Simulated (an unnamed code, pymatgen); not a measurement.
# Powder indexing, worked

A single-phase powder gives the lines below with Mo Kα1 X-rays, λ = 0.7093 Å. Its formula is CdNi2P2. Its calculated density is 6.19 g/cm³.

The pattern is calculated, not measured: kinematic powder X-ray diffraction, neutral independent atoms without anomalous dispersion, Lorentz-polarisation factor of an unpolarised beam without monochromator (pymatgen; isotropic B of 0.53 Å² (Cd), 0.66 Å² (Ni) and 0.97 Å² (P)). In this Laue class inequivalent planes fall at the same angle; a line is named by one strong member, which may differ between radiations. Listed are all lines between 1° and 35°, the first 20.

| 2θ (°) | d (Å) | I |
| --- | --- | --- |
| 6.649 | 6.1154 | 1.3 |
| 12.228 | 3.3299 | 0.8 |
| 13.321 | 3.0577 | 0.4 |
| 13.931 | 2.9245 | 100.0 |
| 18.120 | 2.2522 | 57.7 |
| 20.039 | 2.0385 | 16.5 |
| 21.261 | 1.9225 | 50.4 |
| 22.299 | 1.8340 | 0.6 |
| 23.541 | 1.7386 | 5.9 |
| 24.598 | 1.6649 | 0.2 |
| 25.172 | 1.6275 | 0.5 |
| 25.508 | 1.6065 | 16.9 |
| 26.826 | 1.5288 | 0.1 |
| 28.073 | 1.4622 | 14.3 |
| 29.378 | 1.3986 | 28.0 |
| 29.577 | 1.3894 | 8.8 |
| 31.928 | 1.2895 | 2.1 |
| 32.734 | 1.2586 | 0.2 |
| 33.440 | 1.2327 | 13.0 |
| 33.712 | 1.2231 | 0.2 |

Find the lattice, the cell and the symmetry.

A cell with hexagonal axes accounts for every line: 1/d² = 4(h² + hk + k²)/(3a²) + l²/c². Least squares over the listed lines gives 4/(3a²) = 0.090188 and 1/c² = 0.026739 Å⁻².

| 2θ (°) | 1/d² obs | hkl | 1/d² calc |
| --- | --- | --- | --- |
| 6.649 | 0.02674 | 001 | 0.02674 |
| 12.228 | 0.09019 | 100 | 0.09019 |
| 13.321 | 0.10696 | 002 | 0.10696 |
| 13.931 | 0.11693 | 101 | 0.11693 |
| 18.120 | 0.19715 | 012 | 0.19715 |
| 20.039 | 0.24067 | 003 | 0.24065 |
| 21.261 | 0.27057 | 110 | 0.27056 |
| 22.299 | 0.29729 | 111 | 0.29730 |
| 23.541 | 0.33085 | 103 | 0.33084 |
| 24.598 | 0.36076 | 200 | 0.36075 |
| 25.172 | 0.37751 | 112 | 0.37752 |
| 25.508 | 0.38749 | 021 | 0.38749 |
| 26.826 | 0.42782 | 004 | 0.42783 |
| 28.073 | 0.46770 | 202 | 0.46771 |
| 29.378 | 0.51121 | 113 | 0.51122 |
| 29.577 | 0.51801 | 104 | 0.51802 |
| 31.928 | 0.60141 | 023 | 0.60141 |
| 32.734 | 0.63132 | 210 | 0.63131 |
| 33.440 | 0.65806 | 211 | 0.65805 |
| 33.712 | 0.66850 | 005 | 0.66848 |

Cell: a = 3.8450 Å, c = 6.1154 Å; volume 78.3 Å³.

In the true structure no condition holds for general hkl: the lattice is primitive. The space group sets no further condition on zones or rows. Absences alone leave P3, P-3, P312, P321, P3m1, P31m, P-31m, P-3m1, P6, P-6, P6/m, P622, P6mm, P-6m2, P-62m and P6/mmm; intensities must choose among them.

Z = ρV/(1.6605 M) = 6.19 × 78.3/(1.6605 × 291.75) = 1.00, so Z = 1.

The pattern was computed from this structure, CdNi2P2, P-3m1 (no. 164):

| site | atom | x | y | z |
| --- | --- | --- | --- | --- |
| 1a | Cd | 0 | 0 | 0 |
| 2d | Ni | 1/3 | 2/3 | 0.6473 |
| 2d | P | 1/3 | 2/3 | 0.2877 |

The structure is made up (other elements in a known structure type) and was relaxed with DFT (PBE) in that symmetry; it need not be stable.

What the underlying runs cost (CdNi2P2), all on 4 threads of AMD EPYC 9B14 (Zen 4), shared host:

| program | run | level | atoms | k-mesh | cutoff | wall time |
| --- | --- | --- | --- | --- | --- | --- |
| pymatgen | X-ray powder pattern | – | – | – | – | 1.1 s |
| unnamed code | cell relaxation | PBE, spin-polarised | 5 | 8×8×4 | 420 eV | 28 s |

[A formula made up here can match a known compound.]
